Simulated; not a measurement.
# AlGaAs2: gaps of superlattices, part 2 of 4

How does the period move the gap in AlGaAs2, and do the levels of theory agree on it?

PBEsol, HSE06 and G0W0, plane waves, PAW. Known limits of the many-body steps: not at the basis limit; no spin-orbit coupling; coarse k mesh.

So far. Step 4 (AlGaAs2, (GaAs)1(AlAs)1 along [001]: HSE06): The gap stands +0.87 eV against PBEsol, and the conduction bottom moves to (0.000, 0.500, 0.500). Step 5 (AlGaAs2, (GaAs)1(AlAs)1 along [001]: PBEsol+SOC): The gap stands −0.10 eV against PBEsol.

The structure was built from a prototype and need not be the compound's stable phase.

### Step 6. AlGaAs2, (GaAs)2(AlAs)2 along [001]: PBEsol

This step: DFT, PBEsol, plane waves, PAW.

File input.yaml:

```yaml
crystal:
  lattice:
    - [4.0120320543, 0.0, 0.0]
    - [0.0, 4.0121092256, 0.0]
    - [0.0, 0.0, 11.3078709731]
  atoms:
    - { symbol: Ga, position: [0.0, 0.0, 0.0626570106] }
    - { symbol: As, position: [0.5, 0.0, 0.1872739723] }
    - { symbol: Ga, position: [0.5, 0.5, 0.3118804837] }
    - { symbol: As, position: [0.0, 0.5, 0.4369493004] }
    - { symbol: Al, position: [0.0, 0.0, 0.5619231125] }
    - { symbol: As, position: [0.5, 0.0, 0.6872612803] }
    - { symbol: Al, position: [0.5, 0.5, 0.8125963987] }
    - { symbol: As, position: [0.0, 0.5, 0.9375759023] }
kpoints:
  mp_grid: { grid: [6, 6, 2] }
  band_path:
    path:
      - [[0.0, 0.0, 0.0], [0.5, 0.0, 0.0], [0.5, 0.5, 0.0], [0.0, 0.5, 0.0], [0.0, 0.0, 0.0], [0.0, 0.0, 0.5], [0.5, 0.0, 0.5], [0.5, 0.5, 0.5], [0.0, 0.5, 0.5], [0.0, 0.0, 0.5]]
      - [[0.5, 0.0, 0.0], [0.5, 0.0, 0.5]]
      - [[0.0, 0.5, 0.0], [0.0, 0.5, 0.5]]
      - [[0.5, 0.5, 0.0], [0.5, 0.5, 0.5]]
    npoints: 10
hamiltonian:
  xc: pbesol
scf:
  occupations: { method: fermi_dirac, width: 0.02 }
  n_extra_bands: 6
output:
  eigenvalues: true
  forces: true
  stress: true
  write_density: true
  write_potential: true
  elf: true
  volumetric_format: npy
```

On the command line:

```bash
> dft run input.yaml --threads 3 --pin off --max-ram 92160MiB --backend cuda --events-out ev --progress --plain --runs-dir out --devices 1 --max-vram 13GiB  # rebuilt from the run's record
```

Numbers of over 12 decimals in the logs are rounded to 6 here.

Output:

```text
[...]
k-point 0: bands = [... 42 lower, 5.5777, 7.0991, 7.0992, 7.1007, 8.1678, 8.4304, 8.8958, 9.3795, ... 2 higher]
  k-point 1: bands = [... 42 lower, 6.3896, 6.3897, 6.6369, 6.6370, 8.4808, 8.7988, 9.3137, 9.3709, ... 2 higher]
  k-point 2: bands = [... 42 lower, 5.6760, 5.6951, 6.5137, 7.0100, 8.8167, 9.2986, 9.7720, 9.9837, ... 2 higher]
  k-point 31: bands = [... 42 lower, 4.2591, 4.2942, 4.3167, 4.3394, 9.2681, 9.4978, 9.5921, 9.8224, ... 2 higher]
[key lines of the parts left out:]
SCF converged after 8 iterations
Free energy (F): -27790.561196 eV
Fermi energy:    7.644878 eV
P = ⅓ Tr σ = -0.0044 GPa (-0.044 kbar)
```

Run time: 9.7 s. Hardware: 1 × NVIDIA H100 80GB HBM3 (shared by 6 runs) with 3 threads of AMD EPYC 7R13 (Zen 3), shared host; peak memory 1.1 GiB; 12 s of CPU time.

Numbers from this step:

* pressure: -0.004392 GPa
* gap: 1.067 eV
* valence top at: Γ
* conduction bottom at: Γ
* least direct gap: 1.067 eV

The gap is direct, at Γ.

Symmetry: P-4m2, No. 115, tetragonal system. Conventional cell: a = 4.012 Å, b = 4.012 Å, c = 11.308 Å, α = 90.00°, β = 90.00°, γ = 90.00°. Nearest to Ga lie 4 As at 2.45 Å. As has 4 Ga at 2.45 Å nearest. As has 2 Al at 2.45 Å and 2 Ga at 2.45 Å nearest. Nearest to Al lie 4 As at 2.45 to 2.46 Å. As has 4 Al at 2.46 Å nearest. It derives from GaAs. Farther neighbours are not listed.

The structure was relaxed with PBEsol.

### Step 7. AlGaAs2, (GaAs)2(AlAs)2 along [001]: G0W0

This step: G0W0 on PBEsol, plane waves, PAW.

input.yaml, the sections that differ from step 6:

```yaml
kpoints:
  mp_grid: { grid: [4, 4, 2] }
scf:
  occupations: { method: fixed }
gw:
  n_empty_bands: 543
  ecut_chi: 120.0
  qp_bands: [v2, c2]
  qp_kpoints: band_edges
  screening: { model: contour_deformation }
# crystal, hamiltonian: as in step 6
# output: removed
```

Output:

```text
[...]
GPUs: using 1 of 1 available (devices: 1).
[...]
GPU FFT provider: cuFFT
GPU libraries: cuBLAS 13.8.2, cuFFT 12.4.0, cuSOLVER 12.3.4
Crystal: 8 atoms, lattice volume = 182.020 Å³
Basis set: ecut = 420 eV, 3549 PW (Γ)
Bands: 56, of which v1, the nominal top of the filled ones, is band 46 counted from 1 (45 counted from 0)
Symmetry: 4 space group operations
[...]
k-points: 18 of 32
[...]
1    48      8.8035    -6.8147    -3.8163   -10.7253  0.7777     8.8979     8.8977  root
[...]
16    45      4.6971   -15.4246     1.9898   -12.8775  0.7349     4.1290     4.1399  root
    16    46      4.6971   -15.4246     1.9898   -12.8775  0.7349     4.1290     4.1399  root
    16    47      8.4211    -6.0593    -3.6978    -9.8222  0.7806     8.4864     8.4863  root
    16    48      8.4562    -6.1291    -3.7012    -9.8941  0.7809     8.5201     8.5200  root
[key lines of the parts left out:]
SCF converged after 7 iterations
Free energy (F): -27790.378942 eV
Fermi energy:    7.114847 eV
```

The job ended after 60 s (1 × NVIDIA H100 80GB HBM3 (shared by 6 runs) with 3 threads; peak memory 2.6 GiB; 1.7 min of CPU time).

This step gave:

- bands summed: 589
- RPA ε∞ on this mesh (eigenvalues): 17.23, 19.85, 19.85
- plane waves in the screening matrix: 529
- G0W0 gap on the mesh: 1.857 eV
- k of the valence top: 0, 0, 0
- k of the conduction bottom: -0.5, -0.5, 0
- starting gap on the mesh: 1.062 eV
- least direct G0W0 gap on the computed points: 1.899 eV

The gap on the mesh goes from 1.06 eV to 1.86 eV, a correction of +0.80 eV, though a band edge has moved to another state.

### Step 8. AlGaAs2, (GaAs)2(AlAs)2 along [001]: HSE06

This step: DFT, HSE06, plane waves, PAW.

Changes to input.yaml since step 7:

```diff
@@ -16,11 +16,19 @@
   mp_grid: { grid: [4, 4, 2] }
+  band_path:
+    path:
+      - [0.0, 0.0, 0.0]
+      - [0.5, 0.0, 0.0]
+      - [0.5, 0.5, 0.0]
+      - [0.0, 0.5, 0.0]
+      - [0.0, 0.0, 0.5]
+      - [0.5, 0.0, 0.5]
+      - [0.5, 0.5, 0.5]
+      - [0.0, 0.5, 0.5]
+    npoints: 1
 hamiltonian:
-  xc: pbesol
+  xc: hse06
 scf:
   occupations: { method: fixed }
-gw:
-  n_empty_bands: 543
-  ecut_chi: 120.0
-  qp_bands: [v2, c2]
-  qp_kpoints: band_edges
-  screening: { model: contour_deformation }
+  n_extra_bands: 6
+output:
+  eigenvalues: true
```

Output:

```text
[...]
GPUs: using 1 of 1 available (devices: 1).
[...]
GPU FFT provider: cuFFT
GPU libraries: cuBLAS 13.8.2, cuFFT 12.4.0, cuSOLVER 12.3.4
Crystal: 8 atoms, lattice volume = 182.020 Å³
Basis set: ecut = 420 eV, 3549 PW (Γ)
Bands: 52, of which v1, the nominal top of the filled ones, is band 46 counted from 1 (45 counted from 0)
Symmetry: 4 space group operations
[...]
k-points: 18 of 32
[...]
Fermi energy:    6.810949 eV
[...]
--- Band table (eV; the first three rows and the last of 18) ---
  k-point 0: bands = [... 42 lower, 5.1479, 6.7865, 6.7866, 6.8109, 8.7911, 8.8998, 9.3633, 9.8464, ... 2 higher]
  k-point 1: bands = [... 42 lower, 6.0309, 6.0310, 6.3035, 6.3037, 8.9189, 9.2320, 9.8482, 9.8773, ... 2 higher]
  k-point 2: bands = [... 42 lower, 5.3873, 5.4083, 5.5679, 6.5449, 9.5372, 10.0230, 10.2133, 10.7124, ... 2 higher]
  k-point 17: bands = [... 42 lower, 3.7643, 3.7872, 3.8142, 3.8255, 9.7243, 9.9615, 10.0535, 10.2909, ... 2 higher]
[key lines of the parts left out:]
Free energy (F): -28075.686419 eV
```

It took 45 s on 1 × NVIDIA H100 80GB HBM3 (shared by 6 runs) with 3 threads; peak memory 1.5 GiB.

This step gave:

```
gap                  : 1.980 eV
valence top at       : Γ
conduction bottom at : Γ
least direct gap     : 1.980 eV
```

The gap stands +0.91 eV against PBEsol.

### Step 9. AlGaAs2, (GaAs)2(AlAs)2 along [001]: PBEsol+SOC

This step: DFT, PBEsol with spin-orbit coupling, plane waves, PAW.

Changes to input.yaml since step 8:

```diff
@@ -15,3 +15,3 @@
 kpoints:
-  mp_grid: { grid: [4, 4, 2] }
+  mp_grid: { grid: [6, 6, 2] }
   band_path:
@@ -28,7 +28,12 @@
 hamiltonian:
-  xc: hse06
+  xc: pbesol
 scf:
-  occupations: { method: fixed }
-  n_extra_bands: 6
+  occupations: { method: fermi_dirac, width: 0.02 }
+  n_extra_bands: 12
+magnetization:
+  noncollinear: true
+  spin_orbit: true
 output:
   eigenvalues: true
+  forces: true
+  stress: true
```

Output:

```text
[...]
GPUs: using 1 of 1 available (devices: 1).
[...]
GPU FFT provider: cuFFT
GPU libraries: cuBLAS 13.8.2, cuFFT 12.4.0, cuSOLVER 12.3.4
Crystal: 8 atoms, lattice volume = 182.020 Å³
Basis set: ecut = 420 eV, 3549 PW (Γ), exchange–correlation on 54×54×160 points (8 copies of the dense FFT grid, shifted against one another)
[...]
k-point 0: bands = [... 88 lower, 7.2033, 7.2033, 7.2043, 7.2043, 8.1693, 8.1693, 8.4303, 8.4303, ... 8 higher]
  k-point 1: bands = [... 88 lower, 6.5579, 6.5579, 6.7234, 6.7234, 8.4805, 8.4805, 8.7987, 8.7987, ... 8 higher]
  k-point 2: bands = [... 88 lower, 6.4739, 6.5217, 7.0241, 7.0291, 8.8124, 8.8203, 9.2905, 9.3074, ... 8 higher]
  k-point 31: bands = [... 88 lower, 4.3250, 4.3250, 4.3567, 4.3567, 9.2661, 9.2661, 9.4959, 9.4959, ... 8 higher]
[key lines of the parts left out:]
SCF converged after 9 iterations
Magnetization: |M| = 0.0000 μB,  M = (+0.0000, +0.0000, +0.0000) μB
Free energy (F): -27791.200390 eV
Fermi energy:    7.693478 eV
P = ⅓ Tr σ = -0.0098 GPa (-0.098 kbar)
```

It took 9.5 s on 1 × NVIDIA H100 80GB HBM3 (shared by 6 runs) with 3 threads; peak memory 1.1 GiB; 12 s of CPU time.

Numbers from this step:

| Item | Value |
| --- | --- |
| pressure | -0.009797 GPa |
| gap | 0.9651 eV |
| valence top at | Γ |
| conduction bottom at | Γ |
| least direct gap | 0.9651 eV |

The gap stands −0.10 eV against PBEsol.

### Step 10. AlGaAs2, (GaAs)3(AlAs)3 along [001]: PBEsol

This step: DFT, PBEsol, plane waves, PAW.

File input.yaml:

```yaml
crystal:
  lattice:
    - [4.0118683384, 0.0, 0.0]
    - [0.0, 4.0119111164, 0.0]
    - [0.0, 0.0, 16.9637748046]
  atoms:
    - { symbol: Ga, position: [0.0, 0.0, 0.0419003233] }
    - { symbol: As, position: [0.5, 0.0, 0.1250116697] }
    - { symbol: Ga, position: [0.5, 0.5, 0.2080744508] }
    - { symbol: As, position: [0.0, 0.5, 0.2911371925] }
    - { symbol: Ga, position: [0.0, 0.0, 0.3742439539] }
    - { symbol: As, position: [0.5, 0.0, 0.4576296887] }
    - { symbol: Al, position: [0.5, 0.5, 0.5409360475] }
    - { symbol: As, position: [0.0, 0.5, 0.6244841779] }
    - { symbol: Al, position: [0.0, 0.0, 0.7080708943] }
    - { symbol: As, position: [0.5, 0.0, 0.7916585459] }
    - { symbol: Al, position: [0.5, 0.5, 0.8752045984] }
    - { symbol: As, position: [0.0, 0.5, 0.9585108917] }
kpoints:
  mp_grid: { grid: [6, 6, 2] }
  band_path:
    path:
      - [[0.0, 0.0, 0.0], [0.5, 0.0, 0.0], [0.5, 0.5, 0.0], [0.0, 0.5, 0.0], [0.0, 0.0, 0.0], [0.0, 0.0, 0.5], [0.5, 0.0, 0.5], [0.5, 0.5, 0.5], [0.0, 0.5, 0.5], [0.0, 0.0, 0.5]]
      - [[0.5, 0.0, 0.0], [0.5, 0.0, 0.5]]
      - [[0.0, 0.5, 0.0], [0.0, 0.5, 0.5]]
      - [[0.5, 0.5, 0.0], [0.5, 0.5, 0.5]]
    npoints: 10
hamiltonian:
  xc: pbesol
scf:
  occupations: { method: fermi_dirac, width: 0.02 }
  n_extra_bands: 8
output:
  eigenvalues: true
  forces: true
  stress: true
  write_density: true
  write_potential: true
  elf: true
  volumetric_format: npy
```

Output:

```text
[...]
GPUs: using 1 of 1 available (devices: 1).
[...]
GPU FFT provider: cuFFT
GPU libraries: cuBLAS 13.8.2, cuFFT 12.4.0, cuSOLVER 12.3.4
Crystal: 12 atoms, lattice volume = 273.036 Å³
Basis set: ecut = 420 eV, 5297 PW (Γ), exchange–correlation on 54×54×240 points (8 copies of the dense FFT grid, shifted against one another)
[...]
k-point 0: bands = [... 65 lower, 6.1983, 7.1068, 7.1174, 7.1175, 8.1832, 8.3773, 8.7490, 8.8414, ... 4 higher]
  k-point 1: bands = [... 65 lower, 6.6715, 6.6715, 6.9397, 6.9397, 8.3449, 8.6668, 8.9627, 9.0733, ... 4 higher]
  k-point 2: bands = [... 65 lower, 6.2934, 6.3705, 6.5684, 7.0279, 8.8039, 9.2037, 9.3077, 9.3469, ... 4 higher]
  k-point 31: bands = [... 65 lower, 4.4660, 4.4661, 4.4915, 4.4916, 8.8025, 8.8025, 9.1223, 9.1223, ... 4 higher]
[key lines of the parts left out:]
SCF converged after 8 iterations
Free energy (F): -41685.853221 eV
Fermi energy:    7.660012 eV
P = ⅓ Tr σ = -0.0043 GPa (-0.043 kbar)
```

It took 17 s on 1 × NVIDIA H100 80GB HBM3 (shared by 6 runs) with 3 threads; peak memory 1.2 GiB; 25 s of CPU time.

This step gave:

```
pressure             : -0.004350 GPa
gap                  : 1.066 eV
valence top at       : Γ
conduction bottom at : Γ
least direct gap     : 1.066 eV
```

The gap is direct, at Γ.

The electronic bands at the labelled points (eV, zero at the top of the highest nominally filled band):

| point | band 66 | band 67 | band 68 | band 69 | band 70 | band 71 | band 72 | band 73 |
| --- | --- | --- | --- | --- | --- | --- | --- | --- |
| Γ | -0.92 | -0.01 | 0.00 | 0.00 | 1.07 | 1.26 | 1.63 | 1.72 |
| halfway | -0.82 | -0.70 | -0.68 | -0.22 | 1.85 | 1.92 | 1.98 | 2.45 |
| X | -1.07 | -1.02 | -0.99 | -0.98 | 1.71 | 1.92 | 2.04 | 2.36 |
| halfway | -1.78 | -1.78 | -1.75 | -1.74 | 2.31 | 2.48 | 2.52 | 2.59 |
| S | -2.44 | -2.43 | -2.43 | -2.42 | 1.30 | 1.30 | 1.73 | 2.04 |
| halfway | -1.78 | -1.78 | -1.75 | -1.74 | 2.31 | 2.48 | 2.52 | 2.59 |
| Y | -1.07 | -1.02 | -0.99 | -0.98 | 1.71 | 1.92 | 2.04 | 2.36 |
| halfway | -0.82 | -0.70 | -0.68 | -0.22 | 1.85 | 1.92 | 1.98 | 2.45 |
| Γ | -0.92 | -0.01 | 0.00 | 0.00 | 1.07 | 1.26 | 1.63 | 1.72 |
| halfway | -0.63 | -0.36 | -0.07 | -0.07 | 1.22 | 1.44 | 1.58 | 1.81 |
| Z | -0.45 | -0.45 | -0.18 | -0.18 | 1.23 | 1.55 | 1.85 | 1.96 |
| halfway | -0.81 | -0.71 | -0.52 | -0.31 | 1.86 | 2.02 | 2.16 | 2.26 |
| U | -1.00 | -0.98 | -0.97 | -0.97 | 1.26 | 1.57 | 2.54 | 2.77 |
| halfway | -1.98 | -1.98 | -1.75 | -1.75 | 2.10 | 2.23 | 2.32 | 2.47 |
| R | -2.65 | -2.65 | -2.63 | -2.63 | 1.68 | 1.69 | 2.00 | 2.00 |
| halfway | -1.98 | -1.98 | -1.75 | -1.75 | 2.10 | 2.23 | 2.32 | 2.47 |
| T | -1.00 | -0.98 | -0.97 | -0.97 | 1.26 | 1.57 | 2.54 | 2.77 |
| halfway | -0.81 | -0.71 | -0.52 | -0.31 | 1.86 | 2.02 | 2.16 | 2.26 |
| Z | -0.45 | -0.45 | -0.18 | -0.18 | 1.23 | 1.55 | 1.85 | 1.96 |
| jump to X | -1.07 | -1.02 | -0.99 | -0.98 | 1.71 | 1.92 | 2.04 | 2.36 |
| halfway | -1.07 | -1.03 | -0.98 | -0.98 | 1.44 | 1.71 | 2.33 | 2.59 |
| U | -1.00 | -0.98 | -0.97 | -0.97 | 1.26 | 1.57 | 2.54 | 2.77 |
| jump to Y | -1.07 | -1.02 | -0.99 | -0.98 | 1.71 | 1.92 | 2.04 | 2.36 |
| halfway | -1.07 | -1.03 | -0.98 | -0.98 | 1.44 | 1.71 | 2.33 | 2.59 |
| T | -1.00 | -0.98 | -0.97 | -0.97 | 1.26 | 1.57 | 2.54 | 2.77 |
| jump to S | -2.44 | -2.43 | -2.43 | -2.42 | 1.30 | 1.30 | 1.73 | 2.04 |

The cell holds 12 atoms: 3 Ga, 6 As and 3 Al. Cell: a = 4.012 Å, b = 4.012 Å, c = 16.964 Å, α = 90.0°, β = 90.0°, γ = 90.0°. It derives from GaAs. Regions: GaAs, 6 atoms (3 Ga and 3 As); AlAs, 6 atoms (3 Al and 3 As). The structure's axis is c.

The structure was relaxed with PBEsol.

### Step 11. AlGaAs2, (GaAs)3(AlAs)3 along [001]: G0W0

This step: G0W0 on PBEsol, plane waves, PAW.

input.yaml, the sections that differ from step 10:

```yaml
kpoints:
  mp_grid: { grid: [4, 4, 2] }
scf:
  occupations: { method: fixed }
gw:
  n_empty_bands: 814
  ecut_chi: 120.0
  qp_bands: [v4, c4]
  qp_kpoints: band_edges
  screening: { model: contour_deformation }
# crystal, hamiltonian: as in step 10
# output: removed
```

Output:

```text
[...]
GPUs: using 1 of 1 available (devices: 1).
[...]
GPU FFT provider: cuFFT
GPU libraries: cuBLAS 13.8.2, cuFFT 12.4.0, cuSOLVER 12.3.4
Crystal: 12 atoms, lattice volume = 273.036 Å³
Basis set: ecut = 420 eV, 5297 PW (Γ)
Bands: 83, of which v1, the nominal top of the filled ones, is band 69 counted from 1 (68 counted from 0)
Symmetry: 4 space group operations
[...]
k-points: 18 of 32
[...]
0    73      8.8482    -7.1022    -3.8191   -11.0408  0.7809     8.9679     8.9676  root
[...]
17    70      8.8029    -6.0264    -3.7495    -9.8678  0.7798     8.8949     8.8947  root
    17    71      8.8029    -6.0264    -3.7495    -9.8678  0.7798     8.8949     8.8947  root
    17    72      9.1294    -6.8170    -3.7755   -10.6692  0.7827     9.2062     9.2061  root
    17    73      9.1294    -6.8170    -3.7755   -10.6692  0.7827     9.2062     9.2061  root
[key lines of the parts left out:]
SCF converged after 8 iterations
Free energy (F): -41685.600961 eV
Fermi energy:    7.132850 eV
```

Run time: 2.4 min. Hardware: 1 × NVIDIA H100 80GB HBM3 (shared by 6 runs) with 3 threads; peak memory 4.4 GiB.

This step gave:

```
bands summed                                 : 883
RPA ε∞ on this mesh (eigenvalues)            : 13.70, 17.71, 17.71
plane waves in the screening matrix          : 803
G0W0 gap on the mesh                         : 1.801 eV
k of the valence top                         : 0, 0, 0
k of the conduction bottom                   : 0, 0, -0.5
starting gap on the mesh                     : 1.059 eV
least direct G0W0 gap on the computed points : 1.815 eV
```

The gap on the mesh goes from 1.06 eV to 1.80 eV, a correction of +0.74 eV, though a band edge has moved to another state.

### Step 12. AlGaAs2, (GaAs)3(AlAs)3 along [001]: HSE06

This step: DFT, HSE06, plane waves, PAW.

Changes to input.yaml since step 11:

```diff
@@ -20,11 +20,19 @@
   mp_grid: { grid: [4, 4, 2] }
+  band_path:
+    path:
+      - [0.0, 0.0, 0.0]
+      - [0.5, 0.0, 0.0]
+      - [0.5, 0.5, 0.0]
+      - [0.0, 0.5, 0.0]
+      - [0.0, 0.0, 0.5]
+      - [0.5, 0.0, 0.5]
+      - [0.5, 0.5, 0.5]
+      - [0.0, 0.5, 0.5]
+    npoints: 1
 hamiltonian:
-  xc: pbesol
+  xc: hse06
 scf:
   occupations: { method: fixed }
-gw:
-  n_empty_bands: 814
-  ecut_chi: 120.0
-  qp_bands: [v4, c4]
-  qp_kpoints: band_edges
-  screening: { model: contour_deformation }
+  n_extra_bands: 8
+output:
+  eigenvalues: true
```

Output:

```text
[...]
GPUs: using 1 of 1 available (devices: 1).
[...]
GPU FFT provider: cuFFT
GPU libraries: cuBLAS 13.8.2, cuFFT 12.4.0, cuSOLVER 12.3.4
Crystal: 12 atoms, lattice volume = 273.036 Å³
Basis set: ecut = 420 eV, 5297 PW (Γ)
Bands: 77, of which v1, the nominal top of the filled ones, is band 69 counted from 1 (68 counted from 0)
Symmetry: 4 space group operations
[...]
k-points: 18 of 32
[...]
E sigma→0 (E₀):  -42113.549903 eV
Fermi energy:    6.821660 eV
[...]
--- Band table (eV; the first three rows and the last of 18) ---
  k-point 0: bands = [... 65 lower, 5.8265, 6.8071, 6.8072, 6.8217, 8.8051, 8.8395, 9.2084, 9.2870, ... 4 higher]
  k-point 1: bands = [... 65 lower, 6.3311, 6.3312, 6.6258, 6.6259, 8.7806, 9.0977, 9.5146, 9.5568, ... 4 higher]
  k-point 2: bands = [... 65 lower, 5.9216, 6.0901, 6.1076, 6.5648, 9.5135, 9.5793, 9.6088, 10.0716, ... 4 higher]
  k-point 17: bands = [... 65 lower, 3.9683, 3.9684, 3.9801, 3.9802, 9.2348, 9.2348, 9.5592, 9.5592, ... 4 higher]
[key lines of the parts left out:]
Free energy (F): -42113.549903 eV
```

The job ended after 80 s (1 × NVIDIA H100 80GB HBM3 (shared by 6 runs) with 3 threads; peak memory 1.8 GiB; 2.5 min of CPU time).

Numbers from this step:

```
gap                  : 1.959 eV
valence top at       : Γ
conduction bottom at : Z
least direct gap     : 1.983 eV
```

The gap stands +0.89 eV against PBEsol, and the conduction bottom moves to (0.000, 0.000, 0.500).

### Step 13. AlGaAs2, (GaAs)3(AlAs)3 along [001]: PBEsol+SOC

This step: DFT, PBEsol with spin-orbit coupling, plane waves, PAW.

Changes to input.yaml since step 12:

```diff
@@ -19,3 +19,3 @@
 kpoints:
-  mp_grid: { grid: [4, 4, 2] }
+  mp_grid: { grid: [6, 6, 2] }
   band_path:
@@ -32,7 +32,12 @@
 hamiltonian:
-  xc: hse06
+  xc: pbesol
 scf:
-  occupations: { method: fixed }
-  n_extra_bands: 8
+  occupations: { method: fermi_dirac, width: 0.02 }
+  n_extra_bands: 16
+magnetization:
+  noncollinear: true
+  spin_orbit: true
 output:
   eigenvalues: true
+  forces: true
+  stress: true
```

Output:

```text
[...]
GPUs: using 1 of 1 available (devices: 1).
[...]
GPU FFT provider: cuFFT
GPU libraries: cuBLAS 13.8.2, cuFFT 12.4.0, cuSOLVER 12.3.4
Crystal: 12 atoms, lattice volume = 273.036 Å³
Basis set: ecut = 420 eV, 5297 PW (Γ), exchange–correlation on 54×54×240 points (8 copies of the dense FFT grid, shifted against one another)
[...]
k-point 0: bands = [... 134 lower, 7.2137, 7.2137, 7.2217, 7.2217, 8.1850, 8.1850, 8.3770, 8.3770, ... 12 higher]
  k-point 1: bands = [... 134 lower, 6.8631, 6.8631, 7.0352, 7.0352, 8.3447, 8.3447, 8.6669, 8.6669, ... 12 higher]
  k-point 2: bands = [... 134 lower, 6.5499, 6.5698, 7.0435, 7.0475, 8.7995, 8.8075, 9.1987, 9.2094, ... 12 higher]
  k-point 31: bands = [... 134 lower, 4.5146, 4.5146, 4.5335, 4.5335, 8.8004, 8.8004, 8.8022, 8.8022, ... 12 higher]
[key lines of the parts left out:]
SCF converged after 10 iterations
Magnetization: |M| = 0.0000 μB,  M = (+0.0000, +0.0000, +0.0000) μB
Free energy (F): -41686.812058 eV
Fermi energy:    7.708472 eV
P = ⅓ Tr σ = -0.0095 GPa (-0.095 kbar)
```

Run time: 16 s. Hardware: 1 × NVIDIA H100 80GB HBM3 (shared by 6 runs) with 3 threads; peak memory 1.3 GiB; 32 s of CPU time.

This step gave:

* pressure: -0.009483 GPa
* gap: 0.9633 eV
* valence top at: Γ
* conduction bottom at: Γ
* least direct gap: 0.9633 eV

The gap stands −0.10 eV against PBEsol.

(Continued in part 3 of 4.)

[Paths, hosts, dates, memory and timing lines, banners, echoed tables and standing remarks are left out of the program output.]

[Logs are printed without paths, hosts, clocks, repeated set-up lines and the standing remarks that a program may print on its own settings, such as how far it seeks lower states.]

[Runs of the session that timed out or met a known fault of the program may be left out.]

[Cells called generated may have been cut or substituted from an entry of the Crystallography Open Database or the Materials Project.]

[Hosts, paths, dates, database ids (printed as entryN), source tags and the programs' standing remarks are cut or masked in the printed files.]
